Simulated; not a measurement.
## Ionisation potential and electron affinity of PtSe2/PtSe2 (1T bilayer)

How far do hybrids and GW move each band edge of PtSe2/PtSe2 (1T bilayer) on an absolute scale?

Program: an electronic-structure code. Level of theory: density functionals and G0W0, plane waves, PAW, Coulomb interaction cut off across the vacuum. Results are calculated unless marked as measured.

### Step 1. Set-up

The cell holds 6 atoms: 2 Pt and 4 Se. Cell: a = 3.710 Å, b = 3.710 Å, c = 39.600 Å, α = 90.0°, β = 90.0°, γ = 120.0°. It derives from Pt1Se2. Regions: layer 1 (PtSe2), 3 atoms (1 Pt and 2 Se); layer 2 (PtSe2), 3 atoms (1 Pt and 2 Se). Vacuum lies along c.

The structure was relaxed with PBE-D3(BJ). In the band run's own cell and settings the largest force is 0.10 eV/Å. The runs that relaxed it are not among those shown. Spin-orbit coupling is left out unless a step names it. The Coulomb interaction is cut off across the vacuum.

### Step 2. PBE, 6×6×1 mesh

Levels along a band path, at the cheap level, show where the edges lie and whether the meshes to come will hold them.

This step: DFT, PBE, plane waves, PAW; PAW set soft_1.

input.yaml reads:

```yaml
crystal:
  lattice:
    - [3.7096870707, 0.0, 0.0]
    - [-1.8548435354, 3.2126832433, 0.0]
    - [0.0, 0.0, 39.6]
  atoms:
    - { symbol: Pt, position: [0.0, 0.0, 0.4298689117] }
    - { symbol: Se, position: [0.3333333333, 0.6666666667, 0.4631409329] }
    - { symbol: Se, position: [0.6666666667, 0.3333333333, 0.3963767553] }
    - { symbol: Pt, position: [0.3333333333, 0.6666666667, 0.5701310883] }
    - { symbol: Se, position: [0.6666666667, 0.3333333333, 0.6036232447] }
    - { symbol: Se, position: [0.0, 0.0, 0.5368590671] }
  periodic: [true, true, false]
kpoints:
  mp_grid: { grid: [6, 6, 1] }
  band_path:
    path:
      - [0, 0, 0]
      - [0.5, 0, 0]
      - [0.3333333333333, 0.3333333333333, 0]
      - [0, 0, 0]
    npoints: 10
hamiltonian:
  xc: pbe
  pseudopotentials: { kind: paw, paw: { folder: soft_1 } }
scf:
  occupations: { method: fermi_dirac, width: 0.02 }
  n_extra_bands: 6
output:
  eigenvalues: true
  forces: true
  stress: true
  write_density: true
  write_potential: true
  elf: true
  volumetric_format: npy
```

Command:

```console
dft run input.yaml --threads 3 --pin off --max-ram 92160MiB --backend cuda --events-out ev --progress --plain --runs-dir out --devices 1 --max-vram 13GiB
```

Numbers of over 12 decimals in the logs are rounded to 6 here.

Output:

```text
scf.n_extra_bands = 6 over 50 filled bands (N_el = 100.0): the run solves 56 bands
GPUs: using 1 of 1 available (devices: 1).
Engine: dft, x86_64-unknown-linux-gnu
Pseudopotentials: kind: paw
Pseudopotential: Pt, paw, valence charge 18, recommended cutoff 420 eV (normal), soft_1/Pt.paw
Pseudopotential: Se, paw, valence charge 16, recommended cutoff 420 eV (normal), soft_1/Se.paw
Functional definition: PBE
  parameter kappa = 0.804
  parameter beta = 0.066725
  exchange = pbe_x(kappa = kappa, mu = beta*pi^2/3)
  correlation = pbe_c(beta = beta)
device memory: the entry about to start is reckoned to put 5.9 GiB on a device that reports 36.6 GiB free (of which the cap on the GPU budget leaves the run 13.0 GiB)
GPU FFT provider: cuFFT
GPU libraries: cuBLAS 13.8.2, cuFFT 12.4.0, cuSOLVER 12.3.4
Crystal: 6 atoms, lattice volume = 471.955 Å³
Basis set: ecut = 420 eV, 9289 PW (Γ), exchange–correlation on 50×50×540 points (8 copies of the dense FFT grid, shifted against one another)
Bands: 56, of which v1, the nominal top of the filled ones, is band 50 counted from 1 (49 counted from 0)
Symmetry: 12 space group operations
Space group: P-3m1 (ITA 164), of the structure as read, at distance tolerance 7.8e-5 Å
k-points: 7 of 36
Non-local potential: Pt, projectors of the file, l = 0: 3, l = 1: 2, l = 2: 2, l = 3: 1
Non-local potential: Se, projectors of the file, l = 0: 2, l = 1: 2, l = 2: 3, l = 3: 1
PAW form: soft (Blöchl's): semilocal exchange-correlation on the pseudo side does not see the compensation charge
PAW one-centre angular grid: Pt, 590 points (default); XC on 64 Gauss nodes
PAW one-centre angular grid: Se, 590 points (default); XC on 64 Gauss nodes
Initial density: superposition of atomic densities (neutral atoms: chi_scale 0, normalization atom)
Initial wavefunctions: pseudopotential atomic-orbital guess
GPU buffer pool allocated for 168750 grid points (all kernels)
GPU transforms: local potential and band sums: pruned to the plane-wave sphere, on 25×25×270
Functional: x = pbe(κ = 0.804, μ = 0.219515), c = pbe(β = 0.066725)
SCF iter   1: F=—  HF=-46929.670031 eV  |F-HF|=—  |Δ(HF+E_count)|=         —  Δρ=4.14e-2  dr2=8.88e0  ethr=3.10e-3  ⟨swp⟩=13.0  Hψ=2031  notcnv=0
preconditioner: auto → Resta (q_TF=auto, 2.107 Å⁻¹)  ε∞=3.0  [insulator: Δε(μ)=1.257 eV  Ē_g=8.022 eV  σ=0.020 eV  W_gap=1.00  n_scr=80 (ndim 8)  ℏωp=11.3 eV  f_vac=0.706  D(μ)=0.00/eV (n_scr^D=0)  ε∞_Penn≈3.0  vacuum switching on, ρ_ref=4.7e-3 e/Å³]
SCF iter   2: F=—  HF=-46928.707382 eV  |F-HF|=—  |Δ(HF+E_count)|=   9.63e-1  Δρ=2.00e-2  dr2=3.46e0  ethr=3.10e-3  ⟨swp⟩=4.0  Hψ=1020  notcnv=0  defer=14
SCF iter   3: F=—  HF=-46928.101009 eV  |F-HF|=—  |Δ(HF+E_count)|=   6.06e-1  Δρ=9.16e-3  dr2=1.76e-1  ethr=3.10e-3  ⟨swp⟩=3.0  Hψ=700  notcnv=0  defer=9
SCF iter   4: F=—  HF=-46928.085302 eV  |F-HF|=—  |Δ(HF+E_count)|=   1.57e-2  Δρ=2.65e-3  dr2=3.05e-1  ethr=1.76e-4  ⟨swp⟩=4.0  Hψ=769  notcnv=0  defer=9
SCF iter   5: F=—  HF=-46928.063129 eV  |F-HF|=—  |Δ(HF+E_count)|=   2.22e-2  Δρ=8.16e-4  dr2=1.28e-2  ethr=1.76e-4  ⟨swp⟩=3.9  Hψ=613  notcnv=0  defer=9
SCF iter   6: F=—  HF=-46928.061679 eV  |F-HF|=—  |Δ(HF+E_count)|=   1.45e-3  Δρ=2.64e-4  dr2=3.01e-4  ethr=1.28e-5  ⟨swp⟩=2.9  Hψ=697  notcnv=0  defer=10
SCF iter   7: F=—  HF=-46928.061704 eV  |F-HF|=—  |Δ(HF+E_count)|=   2.50e-5  Δρ=8.37e-5  dr2=1.99e-4  ethr=3.01e-7  ⟨swp⟩=4.7  Hψ=1065  notcnv=0  defer=10
SCF iter   8: F=—  HF=-46928.061820 eV  |F-HF|=—  |Δ(HF+E_count)|=   1.17e-4  Δρ=3.51e-5  dr2=1.76e-5  ethr=1.99e-7  ⟨swp⟩=2.6  Hψ=545  notcnv=0  defer=10
SCF iter   9: F=—  HF=-46928.062123 eV  |F-HF|=—  |Δ(HF+E_count)|=   3.03e-4  Δρ=8.40e-6  dr2=2.66e-6  ethr=1.76e-8  ⟨swp⟩=3.1  Hψ=670  notcnv=0  defer=10
SCF iter  10: F=—  HF=-46928.062123 eV  |F-HF|=—  |Δ(HF+E_count)|=   2.67e-7  Δρ=2.87e-6  dr2=3.52e-7  ethr=2.66e-9  ⟨swp⟩=2.7  Hψ=682  notcnv=0  defer=10
SCF iter  11: F=-46928.062124 eV  HF=-46928.062124 eV  |F-HF|=1.13e-9  |Δ(HF+E_count)|=   9.32e-8  Δρ=8.39e-7  dr2=1.50e-8  ethr=1.00e-10  ⟨swp⟩=25.9  Hψ=4151  notcnv=0
SCF 1 converged in 11 iterations: F = -46928.062124 eV  dr2 = 1.50e-8
[...]
device memory: the entry about to start is reckoned to put 4.3 GiB on a device that reports 45.9 GiB free (of which the cap on the GPU budget leaves the run 13.0 GiB)
NSCF: frozen V_eff on 31 k-points
WARN: The input density's exchange-correlation potential varies sharply where the density is thin. Do not read a vacuum level from v_tot or v_xc, or from such a field of the output density. On a cell that repeats whose density bears no net charge and no dipole along the vacuum's axis use v_es (v_loc + v_h of the components); under efield.dipole_correction with no amplitude use v_es + v_field, which holds any external [...]
SCF converged after 11 iterations
Free energy (F): -46928.062124 eV
Harris-Foulkes:  -46928.062124 eV  (|F-HF|=1.13e-9)
Internal energy: -46928.062124 eV  (E = F + TS)
E sigma→0 (E₀):  -46928.062124 eV
Fermi energy:    -4.746768 eV
--- Per-component energies (eV) ---
  E_band       = -3696.927766
  E_kinetic    = 1633.751089
  E_local      = -504146.513282  (includes V_loc(G=0)·N_el)
  E_nonlocal   = -1008.897601
  E_hartree    = 251059.342319
  E_xc         = -804.756316
  E_vxc        = -903.872254  (∫ρ·V_xc dr)
  E_paw        = -27488.933426  (= ΣΔE_a)
  E_vpaw       = -1390.040096  (= ΣTr[D̂ρ^β])
  E_aug_tail   = 0.000765  (compensation charges beyond the density's cutoff)
  E_ewald      = 233827.944328
  E_smearing   = -0.000000  (= −TS)
  E_closure    = 0.000000  (closes the sum)
  Σ components = -46928.062124   (vs F -46928.062124, Δ=0.00e0)
--- Forces (eV/Å), atoms counted from 1 ---
  atom   1  Pt    -0.00000000    -0.00000000    -0.08289178
  atom   2  Se     0.00000000    -0.00000000    -0.04586802
  atom   3  Se    -0.00000000    -0.00000000    -0.10272771
  atom   4  Pt     0.00000000     0.00000000     0.08289178
  atom   5  Se     0.00000000     0.00000000     0.10272771
  atom   6  Se    -0.00000000     0.00000000     0.04586802
  max |Σ_I F_I| component: 6.94e-18 eV/Å
--- 2D stress c σ (N/m, compression-positive) ---
        3.005509      -0.000000       0.000000
       -0.000000       3.005509       0.000000
        0.000000       0.000000       0.000000
  P = ½ c Tr σ = 3.0055 N/m
--- Band table (eV; the first three rows and the last of 7) ---
  k-point 0: bands = [... 46 lower, -5.7699, -5.6287, -5.6287, -5.5012, -2.7966, -2.7966, -2.6679, -2.6679, ... 2 higher]
  k-point 1: bands = [... 46 lower, -5.8689, -5.8481, -5.6820, -5.2331, -4.0937, -3.7967, -3.1566, -2.9430, ... 2 higher]
  k-point 2: bands = [... 46 lower, -6.6057, -6.4913, -6.4478, -6.0830, -4.1533, -3.4445, -3.2588, -2.9467, ... 2 higher]
  k-point 6: bands = [... 46 lower, -6.7206, -6.6169, -6.6158, -6.6158, -4.2808, -3.9191, -3.9191, -3.5490, ... 2 higher]
```

The job ended after 6 s (1 × NVIDIA H100 80GB HBM3 (shared by 6 runs) with 3 threads of AMD EPYC 7R13 (Zen 3), shared host; peak memory 1.1 GiB; 10 s of CPU time).

Reading the cycles: dr2 is the Hartree energy of the density residual (eV), the measure of convergence; HF is the Harris–Foulkes estimate of the energy, which meets the free energy F at convergence.

This step gave:

* filled bands: 50
* gap: 0.6581 eV
* valence top at: k = (0.067, 0.067, 0.000)
* conduction bottom at: k = (0.250, 0.000, 0.000)
* least direct gap: 1.103 eV
* cell height: 39.6 Å
* thickness between outer atoms: 8.207 Å
* ionisation potential (top face): 5.137 eV
* electron affinity (top face): 4.478 eV

The gap is indirect, with the least direct gap 0.44 eV higher.

The planar mean of the electrostatic potential energy by height above the sheet's middle:

```csv
height above the sheet's middle (Å),planar mean of the electrostatic potential energy (eV)
-8,-7.8e-4
-7,-0.0112
-6,-0.176
-5,-3.25
-4,-7.69
-3,-17.0
-2,-11.8
-1,-6.84
0,-1.21
1,-6.84
2,-11.8
3,-17.0
4,-7.69
5,-3.25
6,-0.176
7,-0.0112
8,-7.8e-4
```

### Step 3. HSE06, 6×6×1 mesh

HSE06 mixes in a quarter of exact exchange at short range. Exchange couples all pairs of k points, which makes a full band path dear, so levels are read on the mesh and at chosen points.

This step: DFT, HSE06, plane waves, PAW; PAW set soft_1.

Edit input.yaml of step 2 so:

```diff
@@ -17,12 +17,14 @@
     path:
-      - [0, 0, 0]
-      - [0.5, 0, 0]
-      - [0.3333333333333, 0.3333333333333, 0]
-      - [0, 0, 0]
-    npoints: 10
+      - [0.0, 0.0, 0.0]
+      - [0.5, 0.0, 0.0]
+      - [0.3333333333, 0.3333333333, 0.0]
+      - [0.0666666667, 0.0666666667, 0.0]
+      - [0.25, 0.0, 0.0]
+      - [0.2, 0.0, 0.0]
+    npoints: 1
 hamiltonian:
-  xc: pbe
+  xc: hse06
   pseudopotentials: { kind: paw, paw: { folder: soft_1 } }
 scf:
-  occupations: { method: fermi_dirac, width: 0.02 }
+  occupations: { method: fixed }
   n_extra_bands: 6
@@ -30,7 +32 @@
   eigenvalues: true
-  forces: true
-  stress: true
-  write_density: true
-  write_potential: true
-  elf: true
-  volumetric_format: npy
```

Output:

```text
[...]
GPUs: using 1 of 1 available (devices: 1).
[...]
davidson cushion auto → on  (no smearing: the cushion is to keep the highest requested band from converging to the state above it; pin scf.eigensolver.cushion to override)
[...]
GPU FFT provider: cuFFT
GPU libraries: cuBLAS 13.8.2, cuFFT 12.4.0, cuSOLVER 12.3.4
Crystal: 6 atoms, lattice volume = 471.955 Å³
Basis set: ecut = 420 eV, 9289 PW (Γ)
Bands: 56, of which v1, the nominal top of the filled ones, is band 50 counted from 1 (49 counted from 0)
Symmetry: 12 space group operations
[...]
k-points: 7 of 36
[...]
GPU buffer pool allocated for 168750 grid points (all kernels)
[...]
iter 1 solved again at ethr=8.83e-3 eV; its pass at ethr=1.00e-1 eV (dr2=8.83e0 eV) is discarded
[...]
NSCF: frozen V_eff on 6 k-points
hybrid SCF converged: 2 outer / 11 inner (+8 warm-up), last move |dexx| = 7.69e-6 eV, tail = 3.29e-7 eV
Stability not checked: this state was not tested for a lower state beside it, because the functional holds exact exchange (a hybrid, or Hartree-Fock), whose exchange loop this test does not read (fock_operator; see scf.lower_state_search)
Free energy (F): -46938.373309 eV
Frozen-core exchange: fock
[...]
Internal energy: -46938.373309 eV  (E = F + TS)
E sigma→0 (E₀):  -46938.373309 eV
Fermi energy:    -5.707035 eV
[...]
--- Band table (eV; the first three rows and the last of 7) ---
  k-point 0: bands = [... 46 lower, -6.2364, -6.0803, -6.0803, -5.8901, -2.6201, -2.6201, -2.4787, -2.4787, ... 2 higher]
  k-point 1: bands = [... 46 lower, -6.4687, -6.4131, -6.2290, -5.7070, -4.0048, -3.6935, -2.9771, -2.7401, ... 2 higher]
  k-point 2: bands = [... 46 lower, -7.3279, -7.1852, -7.1456, -6.7108, -4.0388, -3.2824, -3.0718, -2.7217, ... 2 higher]
  k-point 6: bands = [... 46 lower, -7.6802, -7.5611, -7.5298, -7.5298, -4.1646, -3.7548, -3.7548, -3.3403, ... 2 higher]
  the weakly bound empty levels are not read free of the cell's end (exact_exchange)
```

Wall time 51 s (1 × NVIDIA H100 80GB HBM3 (shared by 6 runs) with 3 threads); peak memory 2 GiB.

Numbers from this step:

```
gap                             : 1.189 eV
valence top at                  : k = (0.067, 0.067, 0.000)
conduction bottom at            : k = (0.250, 0.000, 0.000)
least direct gap                : 1.678 eV
cell height                     : 39.6 Å
thickness between outer atoms   : 8.207 Å
ionisation potential (top face) : 5.581 eV
electron affinity (top face)    : 4.392 eV
exact-exchange fraction         : 0.25
```

The gap stands +0.53 eV against PBE.

### Step 4. G0W0@PBE, 362 bands, 6×6×1 mesh

G0W0 replaces the xc potential by the self-energy, built once from these orbitals. Only a window of levels is corrected, while the sums run over the empty bands that the input names. This step takes PAW set soft_1 files.

This step: G0W0 on PBE, plane waves, PAW; PAW set soft_1.

Edit input.yaml of step 3 so:

```diff
@@ -15,13 +15,4 @@
   mp_grid: { grid: [6, 6, 1] }
-  band_path:
-    path:
-      - [0.0, 0.0, 0.0]
-      - [0.5, 0.0, 0.0]
-      - [0.3333333333, 0.3333333333, 0.0]
-      - [0.0666666667, 0.0666666667, 0.0]
-      - [0.25, 0.0, 0.0]
-      - [0.2, 0.0, 0.0]
-    npoints: 1
 hamiltonian:
-  xc: hse06
+  xc: pbe
   pseudopotentials: { kind: paw, paw: { folder: soft_1 } }
@@ -29,4 +20,7 @@
   occupations: { method: fixed }
-  n_extra_bands: 6
-output:
-  eigenvalues: true
+gw:
+  n_empty_bands: 312
+  ecut_chi: 44
+  qp_bands: [v2, c2]
+  qp_kpoints: band_edges
+  screening: { model: contour_deformation }
```

Output:

```text
GPUs: using 1 of 1 available (devices: 1).
[...]
GPU FFT provider: cuFFT
GPU libraries: cuBLAS 13.8.2, cuFFT 12.4.0, cuSOLVER 12.3.4
Crystal: 6 atoms, lattice volume = 471.955 Å³
Basis set: ecut = 420 eV, 9289 PW (Γ)
Bands: 60, of which v1, the nominal top of the filled ones, is band 50 counted from 1 (49 counted from 0)
Symmetry: 12 space group operations
[...]
k-points: 7 of 36
[...]
1    52     -3.7966   -16.2350    -2.4293   -19.2863  0.7211    -3.1513    -3.1745  root
[...]
6    49     -6.6157   -24.8684     3.5869   -21.2609  0.6971    -6.6362    -6.6362  root
     6    50     -6.6157   -24.8684     3.5869   -21.2609  0.6971    -6.6362    -6.6362  root
     6    51     -4.2807   -15.3498    -2.5975   -18.5199  0.7253    -3.6940    -3.7081  root
     6    52     -3.9190   -15.9326    -2.7561   -19.3334  0.7163    -3.2512    -3.2742  root
[key lines of the parts left out:]
SCF converged after 11 iterations
Free energy (F): -46928.062055 eV
Fermi energy:    -5.232943 eV
```

The job ended after 30 s (1 × NVIDIA H100 80GB HBM3 (shared by 6 runs) with 3 threads; peak memory 1.7 GiB; 40 s of CPU time).

Numbers from this step:

| Quantity | Value |
| --- | --- |
| bands summed | 362 |
| plane waves in the screening matrix | 271 |
| G0W0 gap on the mesh | 1.439 eV |
| k of the valence top | 0, 0.1667, 0 |
| k of the conduction bottom | 0.3333, 0.3333, 0 |
| starting gap on the mesh | 0.9522 eV |
| least direct G0W0 gap on the computed points | 1.650 eV |

The gap on the mesh goes from 0.95 eV to 1.44 eV, a correction of +0.49 eV. Between the two edge states, bare exchange in place of the xc potential would open the gap by 4.79 eV, and correlation takes back 4.30 eV. The start differs from the 0.66 eV found before because this mesh misses an edge.

### Step 5. G0W0@PBE, 816 bands, 6×6×1 mesh

Bands and screening cutoff are moved together, since each hides the error of the other.

Edit input.yaml of step 4 so:

```diff
@@ -20,5 +20,6 @@
   occupations: { method: fixed }
+  convergence: { dr2_threshold: 1.0e-10 }
 gw:
-  n_empty_bands: 312
-  ecut_chi: 44
+  n_empty_bands: 766
+  ecut_chi: 80.0
   qp_bands: [v2, c2]
```

Output:

```text
GPUs: using 1 of 1 available (devices: 1).
[...]
GPU FFT provider: cuFFT
GPU libraries: cuBLAS 13.8.2, cuFFT 12.4.0, cuSOLVER 12.3.4
Crystal: 6 atoms, lattice volume = 471.955 Å³
Basis set: ecut = 420 eV, 9289 PW (Γ)
Bands: 60, of which v1, the nominal top of the filled ones, is band 50 counted from 1 (49 counted from 0)
Symmetry: 12 space group operations
[...]
k-points: 7 of 36
[...]
1    52     -3.7965   -16.2349    -2.6841   -19.2863  0.7163    -3.4230    -3.4294  root
[...]
6    49     -6.6156   -24.8684     3.3359   -21.2609  0.6921    -6.8910    -6.8872  root
     6    50     -6.6156   -24.8684     3.3359   -21.2609  0.6921    -6.8910    -6.8872  root
     6    51     -4.2807   -15.3498    -2.8341   -18.5200  0.7210    -3.9405    -3.9447  root
     6    52     -3.9190   -15.9326    -3.0032   -19.3334  0.7118    -3.5141    -3.5214  root
[key lines of the parts left out:]
SCF converged after 15 iterations
Free energy (F): -46928.062055 eV
Fermi energy:    -5.232914 eV
```

Run time: 53 s. Hardware: 1 × NVIDIA H100 80GB HBM3 (shared by 6 runs) with 3 threads; peak memory 2.8 GiB; 81 s of CPU time.

Numbers from this step:

```yaml
bands_summed: 816
plane_waves_in_the_screening_matrix: 795
g0w0_gap_on_the_mesh: 1.517 eV
k_of_the_valence_top: 0, 0.1667, 0
k_of_the_conduction_bottom: 0.3333, 0.3333, 0
starting_gap_on_the_mesh: 0.9522 eV
least_direct_g0w0_gap_on_the_computed_points: 1.719 eV
```

Against the run with 6×6×1 mesh, 312 empty bands, screening to 44 eV, PAW set soft_1 files, the gap moves by +0.08 eV.

### Step 6. Edges on one scale

Energies in eV below the vacuum level of the top face. Times are wall times on 1 × NVIDIA H100 80GB HBM3 (shared by 6 runs) with 3 threads of AMD EPYC 7R13 (Zen 3), shared host, good to a factor of about two.

```csv
level,mesh,ionisation potential,electron affinity,difference,time
PBE,6×6×1,5.14,4.48,0.66,6 s
HSE06,6×6×1,5.58,4.39,1.19,51 s
"G0W0@PBE, 362 bands",6×6×1,5.15,3.71,1.44,30 s
"G0W0@PBE, 816 bands",6×6×1,5.46,3.94,1.52,53 s
```

### Step 7. Summary of results

| Property | Result |
| --- | --- |
| PBE | IP 5.14 eV, EA 4.48 eV |
| HSE06 | IP 5.58 eV, EA 4.39 eV |
| G0W0@PBE, 816 bands (short of the band limit) | IP 5.46 eV, EA 3.94 eV |
| estimated G0W0 limit | IP 5.71 eV, EA 4.13 eV |
| known limits | not at the basis limit; coarse mesh for a sheet; no spin polarisation; d states lean on the start; no spin-orbit coupling |

From 362 to 816 bands the ionisation potential grows by +0.31 eV while the gap changes by +0.08 eV. A line in one over the bands estimates limits of 5.71 eV and 4.13 eV. The 6×6×1 mesh misses a band edge: over a band path and the mesh of a run apart the PBE gap is 0.66 eV, so the G0W0 gap over the zone may lie about 0.29 eV below its value on the mesh. Absolute G0W0 levels, the valence edge above all, usually converge more slowly with bands than the gap, and all values hold for this one mesh. The mesh in the plane is coarse for a sheet; gap and any exciton binding can still move on denser ones. The runs have no spin polarisation. For a closed low-spin shell that is the natural state; where a d or f shell is open it is a constraint, and the gap is then not the crystal's own. With d states at the gap, one-shot GW leans hard on its start. The many-body steps are scalar-relativistic: spin-orbit coupling is not in them.

[Paths, hosts, dates, memory and timing lines, banners, echoed tables and standing remarks are left out of the program output.]

[Logs are printed without paths, hosts, clocks, repeated set-up lines and the standing remarks that a program may print on its own settings, such as how far it seeks lower states.]

[Runs of the session that timed out or met a known fault of the program may be left out.]

[Cells called generated may have been cut or substituted from an entry of the Crystallography Open Database or the Materials Project.]

[Hosts, paths, dates, database ids (printed as entryN), source tags and the programs' standing remarks are cut or masked in the printed files.]
